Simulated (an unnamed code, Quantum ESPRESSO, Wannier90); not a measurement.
# straight Rh chain, spacing 2.14 Å: Wannier functions and conductance, part 5 of 6

Aim: a Wannier model and the conductance steps that follow from it, for this wire: straight Rh chain, spacing 2.14 Å.

Quantum ESPRESSO 7.5 and Wannier90 3.1.0; plane-wave DFT, PBE, PseudoDojo norm-conserving pseudopotentials; cross-check by the unnamed code with PAW datasets.

So far. Step 9 (Localisation, bands and conductance): Disentanglement stopped at its cap on iterations, so these spreads are not final. Step 9 (Localisation, bands and conductance): At least 1 of the functions sits far from every atom, off the bonds: the outer window has let in states of the vacuum, so the basis is not the atomic one that was projected.

## Step 12: Wannier functions and transport, with dist_cutoff = 4.71

Level of this step: maximally localised Wannier functions and ballistic conductance; plane-wave DFT, PBE, PseudoDojo norm-conserving pseudopotentials (Wannier90).

How much does a setting matter? One run is repeated with a change.

The input, wan_w.win:

```
num_wann = 9
num_bands = 37
num_iter = 200
num_print_cycles = 20
conv_tol = 1e-8
conv_window = 5
guiding_centres = true
dis_num_iter = 1500
dis_conv_tol = 1e-8
dis_win_min = -13.5671
dis_win_max = 17.4329
dis_froz_max = -1.0671
search_shells = 120
fermi_energy = -2.5671

transport = true
transport_mode = bulk
one_dim_axis = z
dist_cutoff = 4.71
dist_cutoff_mode = one_dim
tran_win_min = -4.0
tran_win_max = 2.0
tran_energy_step = 0.02

bands_plot = true
bands_num_points = 96
begin kpoint_path
G 0.0 0.0 0.0 Z 0.0 0.0 0.5
end kpoint_path

begin projections
Rh:s;p;d
end projections

begin unit_cell_cart
ang
  8.0000000000 0.0000000000 0.0000000000
  0.0000000000 8.0000000000 0.0000000000
  0.0000000000 0.0000000000 2.1390000000
end unit_cell_cart

begin atoms_frac
  Rh 0.0000000000 0.0000000000 0.0000000000
end atoms_frac

mp_grid = 1 1 16
begin kpoints
  0.0 0.0 0.0000000000
  0.0 0.0 0.0625000000
  0.0 0.0 0.1250000000
  0.0 0.0 0.1875000000
  0.0 0.0 0.2500000000
  0.0 0.0 0.3125000000
  0.0 0.0 0.3750000000
  0.0 0.0 0.4375000000
  0.0 0.0 0.5000000000
  0.0 0.0 0.5625000000
  0.0 0.0 0.6250000000
  0.0 0.0 0.6875000000
  0.0 0.0 0.7500000000
  0.0 0.0 0.8125000000
  0.0 0.0 0.8750000000
  0.0 0.0 0.9375000000
end kpoints
```

Command:

```sh
$ OMP_NUM_THREADS=1 wannier90.x wan_w > wan_w.run.log
```

The program printed:

```text
[banner, memory and clock lines left out]
+---------------------------------------------------+
             |                                                   |
             |                   WANNIER90                       |
             |                                                   |
             +---------------------------------------------------+
             |                                                   |
             |        Welcome to the Maximally-Localized         |
             |        Generalized Wannier Functions code         |
             |                             |
             |                                                   |
             |                                                   |
             |  Wannier90 Developer Group:                       |
             |    Giovanni Pizzi    (EPFL)                       |
             |    Valerio Vitale    (Cambridge)                  |
             |    David Vanderbilt  (Rutgers University)         |
             |    Nicola Marzari    (EPFL)                       |
             |    Ivo Souza         (Universidad del Pais Vasco) |
             |    Arash A. Mostofi  (Imperial College London)    |
             |    Jonathan R. Yates (University of Oxford)       |
             |                                                   |
             |  For the full list of Wannier90 3.x authors,      |
             |  please check the code documentation and the      |
             |  README on the GitHub page of the code            |
             |                                                   |
             |                                                   |
             |                                                   |
             |  [ref] "Wannier90 as a community code:            |
             |        new features and applications",            |
             |        165902 (2020).                             |
             |            |
             |                                                   |
             |  in any publications arising from the use of      |
             |                                                   |
             |  [ref] "Maximally Localized Generalised Wannier   |
             |         Functions for Composite Energy Bands"     |
             |         N. Marzari and D. Vanderbilt              |
             |         Phys. Rev. B 56 12847 (1997)              |
             |                                                   |
             |  [ref] "Maximally Localized Wannier Functions     |
             |         for Entangled Energy Bands"               |
             |         I. Souza, N. Marzari and D. Vanderbilt    |
             |         Phys. Rev. B 65 035109 (2001)             |
             |                                                   |
             |                                                   |
             | Copyright (c) 1996-2020                           |
             |        The Wannier90 Developer Group and          |
             |        individual contributors                    |
             |                                                   |
             |      Release: 3.1.0        5th March    2020      |
             |                                                   |
             | This program is free software; you can            |
             | redistribute it and/or modify it under the terms  |
             | of the GNU General Public License as published by |
             | the Free Software Foundation; either version 2 of |
             | the License, or (at your option) any later version|
             |                                                   |
             | This program is distributed in the hope that it   |
             | will be useful, but WITHOUT ANY WARRANTY; without |
             | even the implied warranty of MERCHANTABILITY or   |
             | FITNESS FOR A PARTICULAR PURPOSE. See the GNU     |
             | General Public License for more details.          |
             |                                                   |
             | You should have received a copy of the GNU General|
             | Public License along with this program; if not,   |
             | write to the Free Software Foundation, Inc.,      |
             | 675 Mass Ave, Cambridge, MA 02139, USA.           |
             |                                                   |
             +---------------------------------------------------+
             +---------------------------------------------------+

 ******************************************************************************
 * -> Using CODATA 2006 constant values                                       *
 *    (                      *
 * -> Using Bohr value from CODATA                                            *
 ******************************************************************************

 Running in serial (with parallel executable)

                                    ------
                                    SYSTEM
                                    ------

                              Lattice Vectors (Ang)
                    a_1     8.000000   0.000000   0.000000
                    a_2     0.000000   8.000000   0.000000
                    a_3     0.000000   0.000000   2.139000

                   Unit Cell Volume:     136.89600  (Ang^3)

                        Reciprocal-Space Vectors (Ang^-1)
                    b_1     0.785398   0.000000   0.000000
                    b_2     0.000000   0.785398   0.000000
                    b_3     0.000000   0.000000   2.937441

 *----------------------------------------------------------------------------*
 |   Site       Fractional Coordinate          Cartesian Coordinate (Ang)     |
 +----------------------------------------------------------------------------+
 | Rh   1   0.00000   0.00000   0.00000   |    0.00000   0.00000   0.00000    |
 *----------------------------------------------------------------------------*
                                ------------
                                K-POINT GRID
                                ------------

             Grid size =  1 x  1 x 16      Total points =   16

 *---------------------------------- MAIN ------------------------------------*
 |  Number of Wannier Functions               :                 9             |
 |  Number of Objective Wannier Functions     :                 9             |
 |  Number of input Bloch states              :                37             |
 |  Output verbosity (1=low, 5=high)          :                 1             |
[...]
Sum of centres and spreads (  1.043582, -0.027566, -1.069150 )    11.67656154

     40    -0.812E-02     0.2316461368       11.6765615431       3.43  <-- CONV
        O_D=      0.1016929 O_OD=      2.2226933 O_TOT=     11.6765615 <-- SPRD
 Delta: O_D=  0.1628503E-02 O_OD= -0.9743683E-02 O_TOT= -0.8115179E-02 <-- DLTA
 Cycle:     60
[...]
Sum of centres and spreads (  1.043549,  0.017502, -1.069609 )    11.61075901

     60    -0.711E-03     0.0773769143       11.6107590141       3.45  <-- CONV
        O_D=      0.1006951 O_OD=      2.1578886 O_TOT=     11.6107590 <-- SPRD
 Delta: O_D= -0.2126220E-03 O_OD= -0.4987568E-03 O_TOT= -0.7113788E-03 <-- DLTA
 Cycle:     80
[...]
Sum of centres and spreads (  1.044237,  0.030389, -1.069434 )    11.59723433

     80    -0.860E-03     0.0831126423       11.5972343332       3.47  <-- CONV
        O_D=      0.0971747 O_OD=      2.1478843 O_TOT=     11.5972343 <-- SPRD
 Delta: O_D=  0.1705676E-03 O_OD= -0.1030586E-02 O_TOT= -0.8600184E-03 <-- DLTA
 Cycle:    100
[...]
Sum of centres and spreads (  1.045761,  0.039781, -1.069425 )    11.58312218

    100    -0.848E-03     0.0708075527       11.5831221840       3.49  <-- CONV
        O_D=      0.0943044 O_OD=      2.1366425 O_TOT=     11.5831222 <-- SPRD
 Delta: O_D= -0.1646597E-03 O_OD= -0.6834039E-03 O_TOT= -0.8480636E-03 <-- DLTA

 Writing checkpoint file wan_w.chk... done

 Cycle:    120
[...]
Sum of centres and spreads (  1.049687,  0.055842, -1.069582 )    11.55942509

    120    -0.984E-03     0.0913358075       11.5594250918       3.51  <-- CONV
        O_D=      0.0909680 O_OD=      2.1162818 O_TOT=     11.5594251 <-- SPRD
 Delta: O_D= -0.9261205E-04 O_OD= -0.8909666E-03 O_TOT= -0.9835787E-03 <-- DLTA
 Cycle:    140
[...]
Sum of centres and spreads (  1.049369,  0.075339, -1.069451 )    11.53176680

    140    -0.185E-02     0.1185232940       11.5317668026       3.53  <-- CONV
        O_D=      0.0879801 O_OD=      2.0916114 O_TOT=     11.5317668 <-- SPRD
 Delta: O_D=  0.5536104E-03 O_OD= -0.2407856E-02 O_TOT= -0.1854245E-02 <-- DLTA
 Cycle:    160
[...]
Sum of centres and spreads (  1.050765,  0.093148, -1.069456 )    11.51110024

    160    -0.963E-03     0.0764998996       11.5111002449       3.55  <-- CONV
        O_D=      0.0861557 O_OD=      2.0727693 O_TOT=     11.5111002 <-- SPRD
 Delta: O_D= -0.1596607E-03 O_OD= -0.8034826E-03 O_TOT= -0.9631433E-03 <-- DLTA
 Cycle:    180
[...]
Sum of centres and spreads (  1.053015,  0.109533, -1.069526 )    11.49680584

    180    -0.337E-03     0.0548603266       11.4968058422       3.57  <-- CONV
        O_D=      0.0851845 O_OD=      2.0594460 O_TOT=     11.4968058 <-- SPRD
 Delta: O_D= -0.7611192E-05 O_OD= -0.3298261E-03 O_TOT= -0.3374372E-03 <-- DLTA
 Cycle:    200
[...]
Sum of centres and spreads (  1.051974,  0.120534, -1.069488 )    11.48999612

    200    -0.314E-03     0.0483321419       11.4899961170       3.59  <-- CONV
        O_D=      0.0844943 O_OD=      2.0533265 O_TOT=     11.4899961 <-- SPRD
 Delta: O_D=  0.2263913E-03 O_OD= -0.5408312E-03 O_TOT= -0.3144399E-03 <-- DLTA

 Writing checkpoint file wan_w.chk... done

 Final State
[...]
WF centre and spread    2  (  0.319424,  0.142494, -1.069485 )     1.82530081
  WF centre and spread    3  ( -1.241299, -0.037552, -0.000036 )     1.69137780
  WF centre and spread    4  (  0.043276, -0.865572, -0.000008 )     1.53080867
  WF centre and spread    5  (  0.083157,  0.013474,  0.000415 )     0.82026907
  WF centre and spread    6  ( -0.039183,  0.001991, -0.000435 )     0.77509365
  WF centre and spread    7  (  0.000876, -0.022991, -0.000028 )     0.75413826
  WF centre and spread    8  ( -0.054940,  0.661802,  0.000023 )     1.34147176
  WF centre and spread    9  (  0.010131, -0.027592,  0.000002 )     0.80976273
  Sum of centres and spreads (  1.051974,  0.120534, -1.069488 )    11.48999612

         Spreads (Ang^2)       Omega I      =     9.352175303
        ================       Omega D      =     0.084494314
                               Omega OD     =     2.053326500
    Final Spread (Ang^2)       Omega Total  =    11.489996117

 Writing checkpoint file wan_w.chk... done

 *---------------------------------------------------------------------------*
 |                               PLOTTING                                    |
 *---------------------------------------------------------------------------*

 Translated centres
    translation centre in fractional coordinate:  0.000000  0.000000  0.000000
  WF centre     1  (  1.930532,  0.254480,  0.000064 )
  WF centre     2  (  0.319424,  0.142494, -1.069485 )
  WF centre     3  ( -1.241299, -0.037552, -0.000036 )
  WF centre     4  (  0.043276, -0.865572, -0.000008 )
  WF centre     5  (  0.083157,  0.013474,  0.000415 )
  WF centre     6  ( -0.039183,  0.001991, -0.000435 )
  WF centre     7  (  0.000876, -0.022991, -0.000028 )
  WF centre     8  ( -0.054940,  0.661802,  0.000023 )
  WF centre     9  (  0.010131, -0.027592,  0.000002 )

 Calculating interpolated band-structure

 *---------------------------------------------------------------------------*
 |                              TRANSPORT                                    |
 *---------------------------------------------------------------------------*

 Calculation of Quantum Conductance and DoS: bulk mode

 Maximum imaginary part of the real-space Hamiltonian:     0.068738

     Maximum real part of the real-space Hamiltonian at each lattice point
            Lattice point R           Max |H_ij(R)|
                  -9                     0.000000
                  -8                     0.000000
                  -7                     0.000000
                  -6                     0.000000
                  -5                     0.000000
                  -4                     0.000000
                  -3                     0.000000
                  -2                     0.455470
                  -1                     2.139823
                   0                     5.297168
                   1                     2.139823
                   2                     0.455470
                   3                     0.000000
                   4                     0.000000
                   5                     0.000000
                   6                     0.000000
                   7                     0.000000
                   8                     0.000000
                   9                     0.000000

 Number of unit cells inside the principal layer:     2
 Number of Wannier Functions inside the principal layer:    18

 Calculating quantum conductance and density of states... done

 All done: wannier90 exiting
[key lines of the parts left out:]
|  Fermi energy (eV)                         :            -2.567             |
```

Hardware: 1 MPI rank of Arm Neoverse V2, shared host.

The total spread is 11.5 against 11.5 Å². Between −2 and 1.5 eV the channel count differs from the first run's at 6 % of the energies, and at the Fermi level it is 4 against 4. Spreads don't depend on this cutoff; only the transport does.

(Continued in part 6 of 6.)

[Logs are printed without paths, hosts, clocks, repeated set-up lines and the standing remarks that a program may print on its own settings, such as how far it seeks lower states.]

[Hosts, paths, dates, database ids (printed as entryN), source tags and the programs' standing remarks are cut or masked in the printed files.]

[Maps of the electrostatic potential energy from the unnamed code leave out the sawtooth potential of an applied field or a dipole correction, so their vacuum need not be flat; planar profiles and work functions include it.]
